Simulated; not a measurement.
## (CH2)2 chain with amine ends, between Au (111) faces with adatoms

Wanted: the relaxed junction, T(E), conductance and thermopower.

Method: DFT PBE, plane waves, PAW; relaxation of a junction, electrodes held but for their tips, in the first sound run; inputs show where later runs differ.

### 1. The structure

The cell holds 59 atoms: 47 Au, 2 N, 2 C and 8 H. Cell: a = 8.825 Å, b = 8.825 Å, c = 21.537 Å, α = 90.0°, β = 90.0°, γ = 60.0°. Electrodes: Au (111) 3x3 face with an adatom; the apex atoms were set 7.463 Å apart; the free molecule is NCCN. Regions: lower lead, 28 atoms (28 Au); bridge, 12 atoms (2 N, 2 C and 8 H); upper lead, 19 atoms (19 Au). The structure is stacked along c, and the current runs across the ab planes.

### 2. Relaxing the junction

The bridge and the electrodes' tips relax, while 45 atoms stay at the lead's spacing, so that the ends still repeat as a lead. A lower cutoff serves here, since only the geometry is wanted.

File input.yaml:

```yaml
crystal:
  lattice:
    - [8.8246926292, 0.0, 0.0]
    - [4.4123463146, 7.6424079975, 0.0]
    - [0.0, 0.0, 21.5370303459]
  atoms:
    - { symbol: Au, position: [0.833333333, 0.833333333, 0.0] }
    - { symbol: Au, position: [0.833333333, 0.166666667, 0.0] }
    - { symbol: Au, position: [0.833333333, 0.5, 0.0] }
    - { symbol: Au, position: [0.166666667, 0.833333333, 0.0] }
    - { symbol: Au, position: [0.166666667, 0.166666667, 0.0] }
    - { symbol: Au, position: [0.166666667, 0.5, 0.0] }
    - { symbol: Au, position: [0.5, 0.833333333, 0.0] }
    - { symbol: Au, position: [0.5, 0.166666667, 0.0] }
    - { symbol: Au, position: [0.5, 0.5, 0.0] }
    - { symbol: Au, position: [0.944444444, 0.944444444, 0.111518491] }
    - { symbol: Au, position: [0.944444444, 0.277777778, 0.111518491] }
    - { symbol: Au, position: [0.944444444, 0.611111111, 0.111518491] }
    - { symbol: Au, position: [0.277777778, 0.944444444, 0.111518491] }
    - { symbol: Au, position: [0.277777778, 0.277777778, 0.111518491] }
    - { symbol: Au, position: [0.277777778, 0.611111111, 0.111518491] }
    - { symbol: Au, position: [0.611111111, 0.944444444, 0.111518491] }
    - { symbol: Au, position: [0.611111111, 0.277777778, 0.111518491] }
    - { symbol: Au, position: [0.611111111, 0.611111111, 0.111518491] }
    - { symbol: Au, position: [0.055555556, 0.055555556, 0.223036982] }
    - { symbol: Au, position: [0.055555556, 0.388888889, 0.223036982] }
    - { symbol: Au, position: [0.055555556, 0.722222222, 0.223036982] }
    - { symbol: Au, position: [0.388888889, 0.055555556, 0.223036982] }
    - { symbol: Au, position: [0.388888889, 0.388888889, 0.223036982] }
    - { symbol: Au, position: [0.388888889, 0.722222222, 0.223036982] }
    - { symbol: Au, position: [0.722222222, 0.055555556, 0.223036982] }
    - { symbol: Au, position: [0.722222222, 0.388888889, 0.223036982] }
    - { symbol: Au, position: [0.722222222, 0.722222222, 0.223036982] }
    - { symbol: Au, position: [0.5, 0.5, 0.326749178] }
    - { symbol: "N", position: [0.402852526, 0.500000207, 0.421574696] }
    - { symbol: C, position: [0.527762401, 0.500001153, 0.466113158] }
    - { symbol: C, position: [0.472236577, 0.500002531, 0.53388686] }
    - { symbol: "N", position: [0.597147593, 0.500000708, 0.578425404] }
    - { symbol: H, position: [0.38885557, 0.393540791, 0.429101598] }
    - { symbol: H, position: [0.282395824, 0.606458877, 0.429101351] }
    - { symbol: H, position: [0.656172328, 0.384645414, 0.457536538] }
    - { symbol: H, position: [0.540816323, 0.615356858, 0.457536045] }
    - { symbol: H, position: [0.459180105, 0.384648371, 0.542463831] }
    - { symbol: H, position: [0.343827808, 0.61535957, 0.542463561] }
    - { symbol: H, position: [0.717603744, 0.39354104, 0.570898562] }
    - { symbol: H, position: [0.611145925, 0.606459413, 0.570898998] }
    - { symbol: Au, position: [0.5, 0.5, 0.673250822] }
    - { symbol: Au, position: [0.277777778, 0.277777778, 0.776963018] }
    - { symbol: Au, position: [0.277777778, 0.611111111, 0.776963018] }
    - { symbol: Au, position: [0.277777778, 0.944444444, 0.776963018] }
    - { symbol: Au, position: [0.611111111, 0.277777778, 0.776963018] }
    - { symbol: Au, position: [0.611111111, 0.611111111, 0.776963018] }
    - { symbol: Au, position: [0.611111111, 0.944444444, 0.776963018] }
    - { symbol: Au, position: [0.944444444, 0.277777778, 0.776963018] }
    - { symbol: Au, position: [0.944444444, 0.611111111, 0.776963018] }
    - { symbol: Au, position: [0.944444444, 0.944444444, 0.776963018] }
    - { symbol: Au, position: [0.388888889, 0.388888889, 0.888481509] }
    - { symbol: Au, position: [0.388888889, 0.722222222, 0.888481509] }
    - { symbol: Au, position: [0.388888889, 0.055555556, 0.888481509] }
    - { symbol: Au, position: [0.722222222, 0.388888889, 0.888481509] }
    - { symbol: Au, position: [0.722222222, 0.722222222, 0.888481509] }
    - { symbol: Au, position: [0.722222222, 0.055555556, 0.888481509] }
    - { symbol: Au, position: [0.055555556, 0.388888889, 0.888481509] }
    - { symbol: Au, position: [0.055555556, 0.722222222, 0.888481509] }
    - { symbol: Au, position: [0.055555556, 0.055555556, 0.888481509] }
kpoints:
  mp_grid: { grid: [2, 2, 1] }
scf:
  occupations: { method: fermi_dirac, width: 0.1 }
hamiltonian:
  xc: pbe
relax:
  constraints:
    - { sites: [0, 1, 2, 3, 4, 5, 6, 7, 8, 9, 10, 11, 12, 13, 14, 15, 16, 17, 18, 19, 20, 21, 22, 23, 24, 25, 26, 41, 42, 43, 44, 45, 46, 47, 48, 49, 50, 51, 52, 53, 54, 55, 56, 57, 58] }
  f_tol: 0.06
  max_steps: 35
basis:
  ecutwfc: "350 eV"
```

Run with:

```
$ dft run input.yaml --threads 16 --pin off --max-ram 32768MiB --backend cpu --events-out ev --progress --plain --runs-dir out
```

Numbers of over 12 decimals in the logs are rounded to 6 here.

What it wrote:

```text
Warning: the atoms were moved onto the symmetric positions of the space group found under crystal.symmetry.tolerance 1.0e-5 (fractional; no operation is sought that the atoms, as they stand in a round, miss by more than twice it, and no atom is moved by as much as it), and the run uses the moved positions. Before a round's move an operation carried an atom to 4.07e-5 Å from where it should land, the largest such dist [...]
Warning: basis.ecutwfc = 350 eV is below the records' recommended 420 eV, and the density's cutoff is lower with it unless basis.ecutrho_ratio is high enough to keep the records' density cutoff: compare with a run at a higher cutoff
Engine: dft, x86_64-unknown-linux-gnu
Pseudopotentials: kind: paw
Pseudopotential: Au, paw, valence charge 19, recommended cutoff 420 eV (normal), Au.paw
Pseudopotential: N, paw, valence charge 5, recommended cutoff 420 eV (normal), N.paw
Pseudopotential: C, paw, valence charge 4, recommended cutoff 420 eV (normal), C.paw
Pseudopotential: H, paw, valence charge 1, recommended cutoff 420 eV (normal), H.paw
Functional definition: PBE
  parameter kappa = 0.804
  parameter beta = 0.066725
  exchange = pbe_x(kappa = kappa, mu = beta*pi^2/3)
  correlation = pbe_c(beta = beta)
Crystal: 59 atoms, lattice volume = 1452.498 Å³
Basis set: ecut = 350 eV, 21659 PW (Γ), exchange–correlation on 108×108×270 points (8 copies of the dense FFT grid, shifted against one another)
Bands: 552, of which v1, the nominal top of the filled ones, is band 460 counted from 1 (459 counted from 0)
Symmetry: 2 space group operations
Space group: P-1 (ITA 2), of the structure as read, at distance tolerance 1.1e-4 Å
k-points: 4
Non-local potential: Au, projectors of the file, l = 0: 3, l = 1: 2, l = 2: 2, l = 3: 1
Non-local potential: N, projectors of the file, l = 0: 2, l = 1: 2, l = 2: 1
Non-local potential: C, projectors of the file, l = 0: 2, l = 1: 2, l = 2: 1
Non-local potential: H, projectors of the file, l = 0: 2, l = 1: 1
PAW form: soft (Blöchl's): semilocal exchange-correlation on the pseudo side does not see the compensation charge
PAW one-centre angular grid: Au, 590 points (default); XC on 64 Gauss nodes
PAW one-centre angular grid: N, 110 points (default); XC on 64 Gauss nodes
PAW one-centre angular grid: C, 110 points (default); XC on 64 Gauss nodes
PAW one-centre angular grid: H, 110 points (default); XC on 64 Gauss nodes
Initial density: superposition of atomic densities (neutral atoms: chi_scale 0, normalization atom), corrected by the library's trained network
Initial wavefunctions: pseudopotential atomic-orbital guess
Functional: x = pbe(κ = 0.804, μ = 0.219515), c = pbe(β = 0.066725)
SCF iter   1: F=—  HF=-619408.958980 eV  |F-HF|=—  |Δ(HF+E_count)|=         —  Δρ=3.72e-3  dr2=1.14e0  ethr=1.77e-3  ⟨swp⟩=5.5  Hψ=7975  notcnv=0  defer=179
preconditioner: auto → LDOS  [metal: Δε(μ)=0.016 eV  Ē_g=8.902 eV  σ=0.100 eV  W_gap=0.04  n_scr=412 (ndim 8)  ℏωp=22.7 eV  f_vac=0.339  D(μ)=34.19/eV (n_scr^D=212)  β→1.0]
SCF iter   2: F=—  HF=-619408.804038 eV  |F-HF|=—  |Δ(HF+E_count)|=   1.55e-1  Δρ=3.13e-3  dr2=2.32e-1  ethr=1.24e-4  ⟨swp⟩=2.0  Hψ=3732  notcnv=0  defer=258
SCF iter   3: F=—  HF=-619408.769501 eV  |F-HF|=—  |Δ(HF+E_count)|=   3.45e-2  Δρ=1.51e-3  dr2=1.14e-1  ethr=2.53e-5  ⟨swp⟩=2.0  Hψ=3757  notcnv=0  defer=243
SCF iter   4: F=—  HF=-619408.754706 eV  |F-HF|=—  |Δ(HF+E_count)|=   1.48e-2  Δρ=5.70e-4  dr2=2.76e-2  ethr=1.24e-5  ⟨swp⟩=2.0  Hψ=3018  notcnv=0  defer=243
SCF iter   5: F=—  HF=-619408.754372 eV  |F-HF|=—  |Δ(HF+E_count)|=   3.34e-4  Δρ=2.27e-4  dr2=3.07e-3  ethr=3.00e-6  ⟨swp⟩=2.0  Hψ=3026  notcnv=0  defer=243
SCF iter   6: F=—  HF=-619408.753940 eV  |F-HF|=—  |Δ(HF+E_count)|=   4.33e-4  Δρ=5.55e-5  dr2=2.54e-4  ethr=3.34e-7  ⟨swp⟩=2.0  Hψ=3048  notcnv=0  defer=243
SCF iter   7: F=-619408.753902 eV  HF=-619408.753917 eV  |F-HF|=1.50e-5  |Δ(HF+E_count)|=   2.26e-5  Δρ=1.95e-5  dr2=1.89e-5  ethr=9.79e-9  ⟨swp⟩=2.2  Hψ=7193  notcnv=0
SCF 1 converged in 7 iterations: F = -619408.753902 eV  dr2 = 1.89e-5
  greatest PAW one-centre occupation: 1.001 electrons in one spin orbital (limit 2), on the Au atom at site 42 (counted from 0), in its partial waves of l = 0
relax step   1: F+E_penalty+E_count = -619408.75390202 eV  Δ(F+E_penalty+E_count) = +0.000e0 eV  max|allowed force component| = 9.045e-1 eV/Å  Δτ_max = 0.0000 Å  (7 SCF iters, dr2 threshold 9.00e-5 eV, accepted)
Initial density: handed on by an earlier stage of this run
Initial wavefunctions: those handed on with the density
iter 1 solved again at ethr=5.60e-5 eV; its pass at ethr=3.10e-3 eV (dr2=5.15e-1 eV) is discarded
SCF iter   1: F=—  HF=-619408.859797 eV  |F-HF|=—  |Δ(HF+E_count)|=         —  Δρ=9.35e-3  dr2=5.19e-1  ethr=5.60e-5  ⟨swp⟩=2.0  Hψ=8341  notcnv=0  defer=202
preconditioner: auto → LDOS  [metal: Δε(μ)=0.029 eV  Ē_g=8.827 eV  σ=0.100 eV  W_gap=0.07  n_scr=412 (ndim 8)  ℏωp=22.7 eV  f_vac=0.340  D(μ)=32.55/eV (n_scr^D=186)  β→1.0]
SCF iter   2: F=—  HF=-619408.858008 eV  |F-HF|=—  |Δ(HF+E_count)|=   1.79e-3  Δρ=2.63e-3  dr2=1.04e-1  ethr=5.60e-5  ⟨swp⟩=3.0  Hψ=4853  notcnv=0  defer=202
SCF iter   3: F=—  HF=-619408.834378 eV  |F-HF|=—  |Δ(HF+E_count)|=   2.36e-2  Δρ=1.37e-3  dr2=2.93e-2  ethr=1.13e-5  ⟨swp⟩=3.0  Hψ=3369  notcnv=0  defer=202
SCF iter   4: F=—  HF=-619408.828643 eV  |F-HF|=—  |Δ(HF+E_count)|=   5.73e-3  Δρ=2.13e-4  dr2=7.42e-4  ethr=3.19e-6  ⟨swp⟩=3.0  Hψ=3639  notcnv=0  defer=231
SCF iter   5: F=—  HF=-619408.828465 eV  |F-HF|=—  |Δ(HF+E_count)|=   1.78e-4  Δρ=5.29e-5  dr2=9.17e-5  ethr=8.07e-8  ⟨swp⟩=3.0  Hψ=3215  notcnv=0  defer=231
SCF iter   6: F=-619408.828442 eV  HF=-619408.828452 eV  |F-HF|=9.75e-6  |Δ(HF+E_count)|=   1.34e-5  Δρ=1.88e-5  dr2=1.19e-5  ethr=5.56e-9  ⟨swp⟩=4.2  Hψ=6796  notcnv=0
SCF 2 converged in 6 iterations: F = -619408.828442 eV  dr2 = 1.19e-5
relax step   2: F+E_penalty+E_count = -619408.82844226 eV  Δ(F+E_penalty+E_count) = -7.454e-2 eV  max|allowed force component| = 8.519e-1 eV/Å  Δτ_max = 0.1948 Å  (6 SCF iters, dr2 threshold 5.11e-5 eV, accepted)
SCF iter   1: F=—  HF=-619408.905069 eV  |F-HF|=—  |Δ(HF+E_count)|=         —  Δρ=2.56e-3  dr2=3.78e-2  ethr=4.48e-5  ⟨swp⟩=4.0  Hψ=5022  notcnv=0  defer=259
preconditioner: auto → LDOS  [metal: Δε(μ)=0.038 eV  Ē_g=8.818 eV  σ=0.100 eV  W_gap=0.10  n_scr=412 (ndim 8)  ℏωp=22.7 eV  f_vac=0.339  D(μ)=32.37/eV (n_scr^D=186)  β→1.0]
SCF iter   2: F=—  HF=-619408.904540 eV  |F-HF|=—  |Δ(HF+E_count)|=   5.29e-4  Δρ=5.99e-4  dr2=6.90e-3  ethr=4.11e-6  ⟨swp⟩=3.0  Hψ=4565  notcnv=0  defer=256
[...]
E sigma→0 (E₀):  -619408.407036 eV
Entropy (-TS):   -1.002384 eV (-16.990 meV/atom)
Fermi energy:    10.014761 eV
--- Per-component energies (eV) ---
  E_band       = -18889.531311
  E_kinetic    = 28950.753811
  E_local      = -696025.174372  (includes V_loc(G=0)·N_el)
  E_nonlocal   = 3645.014633
  E_hartree    = 337426.948355
  E_xc         = -10974.212665
  E_vxc        = -13257.121821  (∫ρ·V_xc dr)
  E_paw        = -456674.914756  (= ΣΔE_a)
  E_vpaw       = -17057.040029  (= ΣTr[D̂ρ^β])
  E_aug_tail   = 0.146023  (compensation charges beyond the density's cutoff)
  E_ewald      = 174243.533128
  E_smearing   = -1.002384  (= −TS)
  E_closure    = 0.000000  (closes the sum)
  Σ components = -619408.908228   (vs F -619408.908228, Δ=0.00e0)
--- Forces (eV/Å), atoms counted from 1 ---
  atom   1  Au    -0.00148681     0.00101856    -0.03995478
  atom   2  Au     0.00633765    -0.00965145    -0.00625049
  atom   3  Au     0.01620491    -0.00373707    -0.00767972
  atom   4  Au    -0.00633765     0.00965145     0.00625049
  atom   5  Au     0.00148681    -0.00101856     0.03995478
  atom   6  Au    -0.01620491     0.00373707     0.00767972
  atom   7  Au     0.00484823     0.01426939    -0.00150398
  atom   8  Au    -0.00484823    -0.01426939     0.00150398
  atom   9  Au     0.00000000     0.00000000     0.00000000
  atom  10  Au    -0.01383568     0.00605413    -0.23668110
  atom  11  Au    -0.09973045     0.05559382    -0.13952179
  atom  12  Au    -0.01881712     0.01277476    -0.23374909
  atom  13  Au    -0.00744678    -0.09840931    -0.17055177
  atom  14  Au     0.07708422     0.05234714    -0.18126848
  atom  15  Au     0.01130148    -0.00433186    -0.31127960
  atom  16  Au     0.02095257    -0.02060241    -0.23160866
  atom  17  Au     0.00452815     0.00008152    -0.34141540
  atom  18  Au     0.00532026     0.00195757    -0.36440461
  atom  19  Au     0.00838760    -0.01796405     0.13270491
  atom  20  Au     0.02711393    -0.00380278     0.14073761
  atom  21  Au    -0.08824505     0.05072320     0.17385204
  atom  22  Au    -0.00558342     0.01148479     0.15909302
  atom  23  Au    -0.40503104    -0.23793165    -0.00280064
  atom  24  Au     0.03727916     0.37006158     0.11180333
  atom  25  Au    -0.00302819    -0.09663204     0.18006105
  atom  26  Au     0.32308540    -0.13551958     0.15769092
  atom  27  Au     0.08109713     0.04944390     0.17961669
  atom  28  Au     0.01441507    -0.01437008    -0.00435508
  atom  29  N     -0.00322704     0.00347383     0.00921146
  atom  30  C     -0.01303502     0.00062762    -0.00523267
  atom  31  C      0.01303502    -0.00062762     0.00523267
  atom  32  N      0.00322704    -0.00347383    -0.00921146
  atom  33  H      0.00212583     0.00275679    -0.00686291
  atom  34  H      0.00626025     0.00419335    -0.00945666
  atom  35  H      0.00363427     0.00029555    -0.00055590
  atom  36  H      0.00492824    -0.00014710     0.00085972
  atom  37  H     -0.00492824     0.00014710    -0.00085972
  atom  38  H     -0.00363427    -0.00029555     0.00055590
  atom  39  H     -0.00626025    -0.00419335     0.00945666
  atom  40  H     -0.00212583    -0.00275679     0.00686291
[...]
atom  48  Au     0.08824505    -0.05072320    -0.17385204
  atom  49  Au    -0.02711393     0.00380278    -0.14073761
  atom  50  Au    -0.00838760     0.01796405    -0.13270491
  atom  51  Au    -0.00532026    -0.00195757     0.36440461
  atom  52  Au    -0.00452815    -0.00008152     0.34141540
  atom  53  Au    -0.02095257     0.02060241     0.23160866
  atom  54  Au    -0.01130148     0.00433186     0.31127960
  atom  55  Au    -0.07708422    -0.05234714     0.18126848
  atom  56  Au     0.00744678     0.09840931     0.17055177
  atom  57  Au     0.01881712    -0.01277476     0.23374909
  atom  58  Au     0.09973045    -0.05559382     0.13952179
  atom  59  Au     0.01383568    -0.00605413     0.23668110
  max |Σ_I F_I| component: 5.00e-16 eV/Å
--- Relaxed structure (6 steps of the walk, 5 accepted, 0 SCFs on fresh bases) ---
  F+E_penalty+E_count = -619408.90822806 eV   max|allowed force component| = 1.442e-2 eV/Å
  atoms:
    - { symbol: Au, position: [0.833333333, 0.833333, 2.869644227721001e-17] }
    - { symbol: Au, position: [0.833333, 0.166667, 2.869644227721001e-17] }
    - { symbol: Au, position: [0.833333, 0.500000, 2.869644227721001e-17] }
    - { symbol: Au, position: [0.166666667, 0.833333, 2.869644227721001e-17] }
    - { symbol: Au, position: [0.166667, 0.166667, 2.869644227721001e-17] }
    - { symbol: Au, position: [0.166667, 0.500000, 2.869644227721001e-17] }
    - { symbol: Au, position: [0.500000, 0.833333, 2.869644227721001e-17] }
    - { symbol: Au, position: [0.5, 0.166667, 2.869644227721001e-17] }
    - { symbol: Au, position: [0.500000, 0.500000, 2.869644227721001e-17] }
    - { symbol: Au, position: [0.944444444, 0.944444, 0.111518] }
    - { symbol: Au, position: [0.944444, 0.277777778, 0.111518] }
    - { symbol: Au, position: [0.944444, 0.611111111, 0.111518] }
    - { symbol: Au, position: [0.277778, 0.944444, 0.111518] }
    - { symbol: Au, position: [0.277778, 0.277777778, 0.111518] }
    - { symbol: Au, position: [0.277778, 0.611111111, 0.111518] }
    - { symbol: Au, position: [0.611111, 0.944444, 0.111518] }
    - { symbol: Au, position: [0.611111, 0.277777778, 0.111518] }
    - { symbol: Au, position: [0.611111111, 0.611111111, 0.111518] }
    - { symbol: Au, position: [0.055556, 0.055556, 0.223037] }
    - { symbol: Au, position: [0.055556, 0.388889, 0.223037] }
    - { symbol: Au, position: [0.055556, 0.722222222, 0.223037] }
    - { symbol: Au, position: [0.388889, 0.055556, 0.223037] }
    - { symbol: Au, position: [0.388889, 0.388889, 0.223037] }
    - { symbol: Au, position: [0.388889, 0.722222222, 0.223037] }
    - { symbol: Au, position: [0.722222222, 0.055556, 0.223037] }
    - { symbol: Au, position: [0.722222, 0.388889, 0.223037] }
    - { symbol: Au, position: [0.722222, 0.722222222, 0.223037] }
    - { symbol: Au, position: [0.509227, 0.494750, 0.322266] }
    - { symbol: N, position: [0.413361, 0.500586, 0.418904] }
    - { symbol: C, position: [0.532068, 0.499679, 0.467149] }
    - { symbol: C, position: [0.467932, 0.500321, 0.532851] }
    - { symbol: N, position: [0.586639, 0.499414, 0.581096] }
    - { symbol: H, position: [0.397104, 0.393989, 0.422737] }
    - { symbol: H, position: [0.291775, 0.609265, 0.422210] }
    - { symbol: H, position: [0.661427, 0.383387, 0.459578] }
    - { symbol: H, position: [0.547207, 0.614721, 0.459499] }
    - { symbol: H, position: [0.452793, 0.385279, 0.540501] }
    - { symbol: H, position: [0.338573, 0.616613, 0.540422] }
    - { symbol: H, position: [0.708225, 0.390735, 0.577790] }
    - { symbol: H, position: [0.602896, 0.606011, 0.577263] }
    - { symbol: Au, position: [0.490773, 0.505250, 0.677734] }
    - { symbol: Au, position: [0.277778, 0.277777778, 0.776963] }
    - { symbol: Au, position: [0.277778, 0.611111111, 0.776963] }
    - { symbol: Au, position: [0.277778, 0.944444, 0.776963] }
    - { symbol: Au, position: [0.611111, 0.277777778, 0.776963] }
    - { symbol: Au, position: [0.611111111, 0.611111111, 0.776963] }
    - { symbol: Au, position: [0.611111, 0.944444, 0.776963] }
    - { symbol: Au, position: [0.944444, 0.277777778, 0.776963] }
    - { symbol: Au, position: [0.944444, 0.611111111, 0.776963] }
    - { symbol: Au, position: [0.944444444, 0.944444, 0.776963] }
    - { symbol: Au, position: [0.388889, 0.388889, 0.888481509] }
    - { symbol: Au, position: [0.388889, 0.722222222, 0.888481509] }
    - { symbol: Au, position: [0.388889, 0.055556, 0.888481509] }
    - { symbol: Au, position: [0.722222, 0.388889, 0.888481509] }
    - { symbol: Au, position: [0.722222, 0.722222222, 0.888481509] }
    - { symbol: Au, position: [0.722222222, 0.055556, 0.888481509] }
    - { symbol: Au, position: [0.055556, 0.388889, 0.888481509] }
    - { symbol: Au, position: [0.055556, 0.722222222, 0.888481509] }
    - { symbol: Au, position: [0.055556, 0.055556, 0.888481509] }
[key lines of the parts left out:]
SCF converged after 6 iterations
Free energy (F): -619408.908228 eV
```

Wall time 2.9 min (16 threads of AMD EPYC 7R43, shared host); peak memory 9.1 GiB.

This run has no spin polarisation although its electron count is odd.

Step by step:

```
step  energy less that of the first step (eV)  largest force component (eV/Å)
   1                                   0.0000                          0.9045
   2                                  -0.0745                          0.8519
   3                                  -0.1484                          0.1924
   4                                  -0.1533                          0.0669
   5                                  -0.1486                          0.4616
   6                                  -0.1543                          0.0144
```

Relaxation step 5 was tried and not accepted.

The run keeps the 2 symmetry operations that it works with, so distortions that break them were not tested.

The atoms that moved most (Å):

```
atom      dx      dy      dz  length
 H34   0.095   0.021  -0.148   0.178
 H39  -0.095  -0.021   0.148   0.178
 H33   0.075   0.003  -0.137   0.156
 H40  -0.075  -0.003   0.137   0.156
Au41  -0.058   0.040   0.097   0.120
Au28   0.058  -0.040  -0.097   0.120
 N32  -0.095  -0.004   0.058   0.111
 N29   0.095   0.004  -0.058   0.111
```

This step gave:

```yaml
energy_at_zero_smearing: -619408.4070 eV
```

The largest force component on a free atom ends at 0.014 eV/Å, under the limit of 0.06. The apex atoms end 7.66 Å apart, and their nearest bridge atoms lie at 2.24 Å (Au–N) and 2.24 Å (Au–N).

[end of part 1 of 3]

[Logs are printed without paths, hosts, clocks, repeated set-up lines and the standing remarks that a program may print on its own settings, such as how far it seeks lower states.]

[Hosts, paths, dates, database ids (printed as entryN), source tags and the programs' standing remarks are cut or masked in the printed files.]
